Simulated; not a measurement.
# The 3-layer antimonene (AB) between two gates

Aim: screening and gap of the neutral 3-layer antimonene (AB) between oppositely charged gates.

Calculated with an electronic-structure code; plane-wave DFT, PBE-D3(BJ), built-in PAW.

## Step 1: Set-up

The cell holds 6 atoms: 6 Sb. Cell: a = 4.120 Å, b = 4.120 Å, c = 52.950 Å, α = 90.0°, β = 90.0°, γ = 120.0°. Regions: layer 1: antimonene, 2 atoms (2 Sb); layer 2: antimonene, 2 atoms (2 Sb); layer 3: antimonene, 2 atoms (2 Sb). Vacuum lies along c.

## Step 2: Relaxing the slab

The starting cell is a guess, so the in-plane lattice and the atoms are relaxed first, with the slab cut off from its images along the normal.

input.yaml reads:

```yaml
crystal:
  lattice:
    - [4.12, 0.0, 0.0]
    - [-2.06, 3.5680246636, 0.0]
    - [0.0, 0.0, 52.9500000009]
  atoms:
    - { symbol: Sb, position: [0.6666666667, 0.3333333333, 0.3966005666] }
    - { symbol: Sb, position: [0.3333333333, 0.6666666667, 0.4277620397] }
    - { symbol: Sb, position: [0.0, 0.0, 0.4844192635] }
    - { symbol: Sb, position: [0.6666666667, 0.3333333333, 0.5155807365] }
    - { symbol: Sb, position: [0.6666666667, 0.3333333333, 0.5722379603] }
    - { symbol: Sb, position: [0.3333333333, 0.6666666667, 0.6033994334] }
  periodic: [true, true, false]
kpoints:
  mp_grid: { grid: [12, 12, 1] }
hamiltonian:
  xc: pbe
  dispersion: d3bj
scf:
  occupations: { method: fermi_dirac, width: 0.05 }
  convergence: { dr2_threshold: 1.0e-09 }
relax:
  f_tol: 0.004
  max_steps: 90
  cell: {}
output:
  write_potential: true
  write_density: true
  volumetric_format: npy
```

Started as:

```
dft run input.yaml --threads 4 --pin off --max-ram 16384MiB --backend cpu --events-out ev --progress --plain --runs-dir out
```

Numbers of over 12 decimals in the logs are rounded to 6 here.

The program printed:

```text
Warning: relax.cell: scf.convergence.dr2_threshold = 1e-9 eV is looser than the 1.36704621223e-10 eV advised for a relaxation that steers and ends on the stress (1e-10 eV for each atom of the cell: 6, times the square of relax.cell.stress_2d_tol = 0.05 N/m over 20.9 Å (the atoms' height at the walk's start and 5 Å past either face), 2.387e-2 GPa, over a crystal's default 0.05). What an SCF threshold leaves in a stress goes as its square root, and in the free energy as the threshold itself, and one threshold admits the most on a small cell: [figures from the program's tests cut] Set scf.convergence.dr2_threshold to 1.36704621223e-10 eV or tighter. [rest of the remark cut]
Engine: dft, aarch64-unknown-linux-gnu
Pseudopotentials: kind: paw
Pseudopotential: Sb, paw, valence charge 15, recommended cutoff 420 eV (normal), Sb.paw
Functional definition: PBE
  parameter kappa = 0.804
  parameter beta = 0.066725
  exchange = pbe_x(kappa = kappa, mu = beta*pi^2/3)
  correlation = pbe_c(beta = beta)
Crystal: 6 atoms, lattice volume = 778.379 Å³
Basis set: ecut = 420 eV, 15057 PW (Γ), exchange–correlation on 60×60×720 points (8 copies of the dense FFT grid, shifted against one another)
Bands: 54, of which v1, the nominal top of the filled ones, is band 45 counted from 1 (44 counted from 0)
Symmetry: 6 space group operations
Space group: P3m1 (ITA 156), of the structure as read, at distance tolerance 9.2e-5 Å
k-points: 19 of 144 (time reversal used)
Non-local potential: Sb, projectors of the file, l = 0: 2, l = 1: 2, l = 2: 2, l = 3: 2
PAW form: soft (Blöchl's): semilocal exchange-correlation on the pseudo side does not see the compensation charge
PAW one-centre angular grid: Sb, 590 points (default); XC on 64 Gauss nodes
Initial density: superposition of atomic densities (neutral atoms: chi_scale 0, normalization atom), corrected by the library's trained network
Initial wavefunctions: pseudopotential atomic-orbital guess
Functional: x = pbe(κ = 0.804, μ = 0.219515), c = pbe(β = 0.066725)
SCF iter   1: F=—  HF=-38908.149703 eV  |F-HF|=—  |Δ(HF+E_count)|=         —  Δρ=9.38e-4  dr2=7.89e-2  ethr=1.77e-3  ⟨swp⟩=17.3  Hψ=6500  notcnv=0  defer=6
preconditioner: auto → LDOS  [metal: Δε(μ)=0.026 eV  Ē_g=7.398 eV  σ=0.050 eV  W_gap=0.13  n_scr=110 (ndim 8)  ℏωp=7.3 eV  f_vac=0.717  D(μ)=1.93/eV (n_scr^D=10)  β→1.0]
SCF iter   2: F=—  HF=-38908.146421 eV  |F-HF|=—  |Δ(HF+E_count)|=   3.28e-3  Δρ=6.79e-4  dr2=2.71e-2  ethr=8.77e-5  ⟨swp⟩=3.9  Hψ=2011  notcnv=0  defer=29
SCF iter   3: F=—  HF=-38908.143761 eV  |F-HF|=—  |Δ(HF+E_count)|=   2.66e-3  Δρ=2.46e-4  dr2=5.86e-3  ethr=3.01e-5  ⟨swp⟩=2.9  Hψ=1515  notcnv=0  defer=29
SCF iter   4: F=—  HF=-38908.143365 eV  |F-HF|=—  |Δ(HF+E_count)|=   3.95e-4  Δρ=7.80e-5  dr2=2.81e-4  ethr=6.52e-6  ⟨swp⟩=2.5  Hψ=1232  notcnv=0  defer=29
SCF iter   5: F=—  HF=-38908.143328 eV  |F-HF|=—  |Δ(HF+E_count)|=   3.77e-5  Δρ=2.07e-5  dr2=7.48e-6  ethr=3.12e-7  ⟨swp⟩=3.0  Hψ=1541  notcnv=0  defer=29
SCF iter   6: F=—  HF=-38908.143357 eV  |F-HF|=—  |Δ(HF+E_count)|=   2.92e-5  Δρ=9.00e-6  dr2=1.10e-6  ethr=8.31e-9  ⟨swp⟩=2.9  Hψ=2034  notcnv=0  defer=29
SCF iter   7: F=—  HF=-38908.143357 eV  |F-HF|=—  |Δ(HF+E_count)|=   8.87e-8  Δρ=2.50e-6  dr2=6.68e-8  ethr=1.23e-9  ⟨swp⟩=3.0  Hψ=2189  notcnv=0  defer=29
SCF iter   8: F=—  HF=-38908.143357 eV  |F-HF|=—  |Δ(HF+E_count)|=   1.38e-7  Δρ=8.21e-7  dr2=9.34e-9  ethr=7.42e-11  ⟨swp⟩=3.0  Hψ=2121  notcnv=0  defer=29
SCF iter   9: F=—  HF=-38908.143357 eV  |F-HF|=—  |Δ(HF+E_count)|=   2.35e-8  Δρ=2.42e-7  dr2=1.20e-9  ethr=1.04e-11  ⟨swp⟩=3.2  Hψ=1992  notcnv=0  defer=29
SCF iter  10: F=-38908.143357 eV  HF=-38908.143357 eV  |F-HF|=2.18e-11  |Δ(HF+E_count)|=   4.25e-9  Δρ=6.95e-8  dr2=1.32e-10  ethr=1.11e-12  ⟨swp⟩=11.3  Hψ=6854  notcnv=0
SCF 1 converged in 10 iterations: F = -38908.143357 eV  dr2 = 1.32e-10
  greatest PAW one-centre occupation: 0.996 electrons in one spin orbital (limit 2), on the Sb atom at site 3 (counted from 0), in its partial waves of l = 2
relax step   1: F+E_penalty+E_count = -38908.14335702 eV  Δ(F+E_penalty+E_count) = +0.000e0 eV  max|allowed force component| = 9.644e-1 eV/Å  Δτ_max = 0.0000 Å  P = -0.362 N/m  Ω = 778.379 Å³  fix = [c, alpha, beta]  reactions: c +0.000 N/m  (10 SCF iters, accepted)
Crystal: 6 atoms, lattice volume = 778.681 Å³
Initial density: handed on by an earlier stage of this run
Initial wavefunctions: those handed on with the density
iter 1 solved again at ethr=6.08e-5 eV; its pass at ethr=3.10e-3 eV (dr2=5.47e-2 eV) is discarded
SCF iter   1: F=—  HF=-38908.398685 eV  |F-HF|=—  |Δ(HF+E_count)|=         —  Δρ=2.93e-3  dr2=5.44e-2  ethr=6.08e-5  ⟨swp⟩=2.8  Hψ=6092  notcnv=0
preconditioner: auto → LDOS  [metal: Δε(μ)=0.098 eV  Ē_g=7.452 eV  σ=0.050 eV  W_gap=0.45  n_scr=110 (ndim 8)  ℏωp=7.3 eV  f_vac=0.716  D(μ)=1.07/eV (n_scr^D=8)  β→1.0]
SCF iter   2: F=—  HF=-38908.402495 eV  |F-HF|=—  |Δ(HF+E_count)|=   3.81e-3  Δρ=7.93e-4  dr2=3.82e-2  ethr=6.05e-5  ⟨swp⟩=3.6  Hψ=2119  notcnv=0
SCF iter   3: F=—  HF=-38908.400477 eV  |F-HF|=—  |Δ(HF+E_count)|=   2.02e-3  Δρ=6.41e-4  dr2=2.88e-2  ethr=4.25e-5  ⟨swp⟩=3.1  Hψ=1963  notcnv=0
SCF iter   4: F=—  HF=-38908.397712 eV  |F-HF|=—  |Δ(HF+E_count)|=   2.76e-3  Δρ=2.53e-4  dr2=3.24e-3  ethr=3.20e-5  ⟨swp⟩=1.9  Hψ=1160  notcnv=0
SCF iter   5: F=—  HF=-38908.397177 eV  |F-HF|=—  |Δ(HF+E_count)|=   5.35e-4  Δρ=6.33e-5  dr2=2.43e-4  ethr=3.60e-6  ⟨swp⟩=2.2  Hψ=1349  notcnv=0
SCF iter   6: F=—  HF=-38908.397149 eV  |F-HF|=—  |Δ(HF+E_count)|=   2.82e-5  Δρ=1.38e-5  dr2=1.10e-5  ethr=2.70e-7  ⟨swp⟩=2.5  Hψ=1317  notcnv=0
SCF iter   7: F=—  HF=-38908.397160 eV  |F-HF|=—  |Δ(HF+E_count)|=   1.09e-5  Δρ=5.26e-6  dr2=4.72e-7  ethr=1.22e-8  ⟨swp⟩=3.1  Hψ=1912  notcnv=0
SCF iter   8: F=—  HF=-38908.397190 eV  |F-HF|=—  |Δ(HF+E_count)|=   3.00e-5  Δρ=1.29e-6  dr2=2.80e-8  ethr=5.24e-10  ⟨swp⟩=3.3  Hψ=1959  notcnv=0
SCF iter   9: F=—  HF=-38908.397190 eV  |F-HF|=—  |Δ(HF+E_count)|=   4.36e-8  Δρ=4.00e-7  dr2=2.33e-9  ethr=3.11e-11  ⟨swp⟩=2.9  Hψ=2021  notcnv=0
SCF iter  10: F=-38908.397190 eV  HF=-38908.397190 eV  |F-HF|=2.85e-9  |Δ(HF+E_count)|=   2.81e-9  Δρ=1.28e-7  dr2=1.62e-10  ethr=1.11e-12  ⟨swp⟩=11.8  Hψ=7194  notcnv=0
SCF 2 converged in 10 iterations: F = -38908.397190 eV  dr2 = 1.62e-10
  greatest PAW one-centre occupation: 0.996 electrons in one spin orbital (limit 2), on the Sb atom at site 4 (counted from 0), in its partial waves of l = 2
[...]
SCF 3 converged in 10 iterations: F = -38908.510619 eV  dr2 = 1.88e-10
  greatest PAW one-centre occupation: 0.996 electrons in one spin orbital (limit 2), on the Sb atom at site 2 (counted from 0), in its partial waves of l = 2
relax step   3: F+E_penalty+E_count = -38908.51061899 eV  Δ(F+E_penalty+E_count) = -1.134e-1 eV  max|allowed force component| = 2.358e-1 eV/Å  Δτ_max = 0.1936 Å  P = +0.522 N/m  Ω = 776.239 Å³  energy of the carried Pulay correction = +1.000e-4 eV  fix = [c, alpha, beta]  reactions: c +0.000 N/m  (10 SCF iters, accepted)
[...]
relax step   4: F+E_penalty+E_count = -38908.51631236 eV  Δ(F+E_penalty+E_count) = -5.693e-3 eV  max|allowed force component| = 1.239e-1 eV/Å  Δτ_max = 0.1437 Å  P = +0.746 N/m  Ω = 786.305 Å³  energy of the carried Pulay correction = -3.681e-4 eV  fix = [c, alpha, beta]  reactions: c +0.000 N/m  (10 SCF iters, accepted)
[...]
relax step   5: F+E_penalty+E_count = -38908.52840047 eV  Δ(F+E_penalty+E_count) = -1.209e-2 eV  max|allowed force component| = 4.061e-2 eV/Å  Δτ_max = 0.0845 Å  P = +0.155 N/m  Ω = 786.857 Å³  energy of the carried Pulay correction = -3.937e-4 eV  fix = [c, alpha, beta]  reactions: c +0.000 N/m  (9 SCF iters, accepted)
[...]
relax step   6: F+E_penalty+E_count = -38908.53061284 eV  Δ(F+E_penalty+E_count) = -2.212e-3 eV  max|allowed force component| = 2.041e-2 eV/Å  Δτ_max = 0.0572 Å  P = -0.105 N/m  Ω = 790.489 Å³  energy of the carried Pulay correction = -5.610e-4 eV  fix = [c, alpha, beta]  reactions: c +0.000 N/m  (9 SCF iters, accepted)
[...]
relax step   7: F+E_penalty+E_count = -38908.53094700 eV  Δ(F+E_penalty+E_count) = -3.342e-4 eV  max|allowed force component| = 4.124e-3 eV/Å  Δτ_max = 0.0159 Å  P = +0.034 N/m  Ω = 787.834 Å³  energy of the carried Pulay correction = -4.388e-4 eV  fix = [c, alpha, beta]  reactions: c +0.000 N/m  (8 SCF iters, accepted)
[...]
relax step   8: F+E_penalty+E_count = -38908.53093952 eV  Δ(F+E_penalty+E_count) = +7.483e-6 eV  max|allowed force component| = 4.045e-4 eV/Å  Δτ_max = 0.0019 Å  P = +0.003 N/m  Ω = 788.412 Å³  energy of the carried Pulay correction = -4.654e-4 eV  fix = [c, alpha, beta]  reactions: c +0.000 N/m  (6 SCF iters, accepted)
Initial wavefunctions: pseudopotential atomic-orbital guess (no wavefunctions were taken with the density)
iter 1 solved again at ethr=1.18e-6 eV; its pass at ethr=3.10e-3 eV (dr2=1.07e-3 eV) is discarded
SCF iter   1: F=—  HF=-38908.531592 eV  |F-HF|=—  |Δ(HF+E_count)|=         —  Δρ=6.41e-6  dr2=7.39e-8  ethr=1.18e-6  ⟨swp⟩=5.0  Hψ=9728  notcnv=0
eigensolver tolerance schedule: the retry pair's looser diagonalisation over-reported the residual by 14411.77 of it (diagonalisation noise at an unbounded share of the residual, at the tolerance the schedule requests for it); recorded, not acted on — ethr = c·dr2/N_el stays at c = 1.0e-1
SCF iter   2: F=—  HF=-38908.531397 eV  |F-HF|=—  |Δ(HF+E_count)|=   1.96e-4  Δρ=3.13e-6  dr2=9.20e-8  ethr=8.21e-11  ⟨swp⟩=6.0  Hψ=3471  notcnv=0
SCF iter   3: F=—  HF=-38908.531397 eV  |F-HF|=—  |Δ(HF+E_count)|=   3.61e-8  Δρ=5.90e-7  dr2=1.07e-8  ethr=8.21e-11  ⟨swp⟩=2.5  Hψ=1913  notcnv=0
SCF iter   4: F=—  HF=-38908.531397 eV  |F-HF|=—  |Δ(HF+E_count)|=   1.43e-9  Δρ=7.08e-7  dr2=4.24e-8  ethr=1.19e-11  ⟨swp⟩=3.3  Hψ=2018  notcnv=0  recentre
SCF iter   5: F=-38908.531397 eV  HF=-38908.531397 eV  |F-HF|=2.42e-9  |Δ(HF+E_count)|=   5.41e-9  Δρ=1.32e-7  dr2=2.26e-10  ethr=1.11e-12  ⟨swp⟩=15.3  Hψ=8527  notcnv=0
SCF 9 converged in 5 iterations: F = -38908.531397 eV  dr2 = 2.26e-10
relax step   9: F+E_penalty+E_count = -38908.53139664 eV  Δ(F+E_penalty+E_count) = -4.571e-4 eV  max|allowed force component| = 4.322e-4 eV/Å  Δτ_max = 0.0000 Å  P = +0.001 N/m  Ω = 788.412 Å³  fix = [c, alpha, beta]  reactions: c +0.000 N/m  stress off target by 8.19e-4 N/m on what of the cell is left free  SCF on the basis re-selected at this cell (its energy is not comparable with the rows above)  (5 SCF iters)
basis re-selected at this cell: Δ(F+E_penalty+E_count) = -4.571e-4 eV, ΔP = -0.002 N/m vs the last step (what re-selecting the basis moved, of the pressure what is left beyond the Pulay correction that the steps carried, after the strain that the cell walked since its last selection, with what the two solves' SCF thresholds leave and, on support functions, any second-order correction that the steps lacked; it is no m [...]
WARN: The output density's exchange-correlation potential varies sharply where the density is thin. Do not read a vacuum level from v_tot or v_xc, or from such a field of the output density. On a cell that repeats whose density bears no net charge and no dipole along the vacuum's axis use v_es (v_loc + v_h of the components); under efield.dipole_correction with no amplitude use v_es + v_field, which holds any externa [...]
SCF converged after 5 iterations
Free energy (F): -38908.531397 eV
Harris-Foulkes:  -38908.531397 eV  (|F-HF|=2.42e-9)
Internal energy: -38908.521761 eV  (E = F + TS)
E sigma→0 (E₀):  -38908.526579 eV
Entropy (-TS):   -0.009635 eV (-1.606 meV/atom)
Fermi energy:    -3.916799 eV
--- Per-component energies (eV) ---
  E_band       = -2280.977994
  E_kinetic    = 1240.369654
  E_local      = -440232.141151  (includes V_loc(G=0)·N_el)
  E_nonlocal   = 2172.860326
  E_hartree    = 219039.325752
  E_xc         = -829.108387
  E_vxc        = -575.114808  (∫ρ·V_xc dr)
  E_paw        = -27451.500562  (= ΣΔE_a)
  E_vpaw       = -2965.600504  (= ΣTr[D̂ρ^β])
  E_aug_tail   = -0.000009  (compensation charges beyond the density's cutoff)
  E_ewald      = 207153.740080
  E_disp       = -2.067466  (pairwise vdW)
  E_smearing   = -0.009635  (= −TS)
  E_closure    = 0.000000  (closes the sum)
  Σ components = -38908.531397   (vs F -38908.531397, Δ=0.00e0)
--- Forces (eV/Å), atoms counted from 1 ---
  atom   1  Sb    -0.00000000    -0.00000000     0.00019973
  atom   2  Sb     0.00000000    -0.00000000    -0.00018482
  atom   3  Sb     0.00000000     0.00000000     0.00002208
  atom   4  Sb     0.00000000     0.00000000    -0.00035830
  atom   5  Sb     0.00000000    -0.00000000     0.00043216
  atom   6  Sb     0.00000000     0.00000000    -0.00011096
  max |Σ_I F_I| component: 1.14e-7 eV/Å
--- 2D stress c σ (N/m, compression-positive) ---
        0.000819      -0.000000      -0.000000
        0.000000       0.000819       0.000000
       -0.000000       0.000000       0.000000
  P = ½ c Tr σ = 0.0008 N/m
--- Band table (eV; the first three rows and the last of 19) ---
  k-point 0: bands = [... 41 lower, -4.9882, -4.8971, -4.8971, -4.0780, -3.5921, -3.0237, -2.8251, -2.8251, ... 5 higher]
  k-point 1: bands = [... 41 lower, -5.0973, -5.0268, -4.9775, -3.8354, -3.2972, -2.8299, -2.6787, -2.5422, ... 5 higher]
  k-point 2: bands = [... 41 lower, -5.4479, -5.3149, -5.0170, -4.4805, -3.1730, -2.9796, -2.4180, -2.3940, ... 5 higher]
  k-point 18: bands = [... 41 lower, -6.7683, -6.7391, -6.5801, -5.8975, -3.4508, -3.0907, -2.8920, -2.3816, ... 5 higher]
  the weakly bound empty levels are not read free of the cell's end (no_gap_told)
--- Relaxed structure (8 steps of the walk, 8 accepted, 1 SCFs on fresh bases) ---
  F+E_penalty+E_count = -38908.53139664 eV   max|allowed force component| = 4.322e-4 eV/Å   (the final SCF, on the basis selected at the relaxed cell)
  cell:  # Å, volume = 788.4118 Å³
    - [4.146467, 0.0, 0]
    - [-2.073234, 3.590946, 0]
    - [0, 0, 52.9500000009]
  atoms:
    - { symbol: Sb, position: [0.666667, 0.333333, 0.401469] }
    - { symbol: Sb, position: [0.333333, 0.666667, 0.431789] }
    - { symbol: Sb, position: [-2.4671622769088898e-17, -1.8503717076816675e-17, 0.475924] }
    - { symbol: Sb, position: [0.666667, 0.333333, 0.506295] }
    - { symbol: Sb, position: [0.666667, 0.333333, 0.576939] }
    - { symbol: Sb, position: [0.333333, 0.666667, 0.607584] }
```

The job ended after 3.6 min (4 threads of Arm Neoverse V1, shared host; peak memory 1.6 GiB).

Relaxation path:

```
step  energy less that of the first step (eV)  largest force component (eV/Å)  volume (Å³)
   1                                   0.0000                          0.9644       778.38
   2                                  -0.2538                          0.3483       778.68
   3                                  -0.3673                          0.2358       776.24
   4                                  -0.3730                          0.1239       786.30
   5                                  -0.3850                          0.0406       786.86
   6                                  -0.3873                          0.0204       790.49
   7                                  -0.3876                          0.0041       787.83
   8                                  -0.3876                          0.0004       788.41
  9*                                  -0.3880                          0.0004       788.41
```

Relaxation steps marked * repeat the geometry before them on a plane-wave basis chosen anew for their cell, so energy and pressure can jump there.

The run keeps the 6 symmetry operations that it works with, so distortions that break them were not tested.

```
cell as run  before  after  change
      a (Å)   4.120  4.146  +0.6 %
      b (Å)   4.120  4.146  +0.6 %
```

The atoms that moved most (Å, along periodic axes as changes of fractional coordinates times the final cell, across vacuum about the mean position):

```
atom     dx     dy      dz  length
 Sb4  0.000  0.000  -0.492   0.492
 Sb3  0.000  0.000  -0.450   0.450
 Sb1  0.000  0.000   0.258   0.258
 Sb5  0.000  0.000   0.249   0.249
 Sb6  0.000  0.000   0.222   0.222
 Sb2  0.000  0.000   0.213   0.213
```

The relaxed structure:

```xyz
6
Lattice="4.1465 0.0000 0.0000 -2.0732 3.5909 0.0000 0.0000 0.0000 52.9500" Properties=species:S:1:pos:R:3
Sb    2.0732    1.1970   21.2578
Sb    0.0000    2.3940   22.8632
Sb    0.0000    0.0000   25.2002
Sb    2.0732    1.1970   26.8083
Sb    2.0732    1.1970   30.5489
Sb    0.0000    2.3940   32.1716
```

Numbers from this step:

| Property | Result |
| --- | --- |
| energy at zero smearing | -38908.5266 eV |

The lattice constant a goes from 4.120 to 4.146 Å.

[end of part 1 of 3]

[Logs are printed without paths, hosts, clocks, repeated set-up lines and the standing remarks that a program may print on its own settings, such as how far it seeks lower states.]

[Hosts, paths, dates, database ids (printed as entryN), source tags and the programs' standing remarks are cut or masked in the printed files.]

[Maps of the electrostatic potential energy from the program leave out the sawtooth potential of an applied field or a dipole correction, so their vacuum need not be flat; planar profiles and work functions include it.]
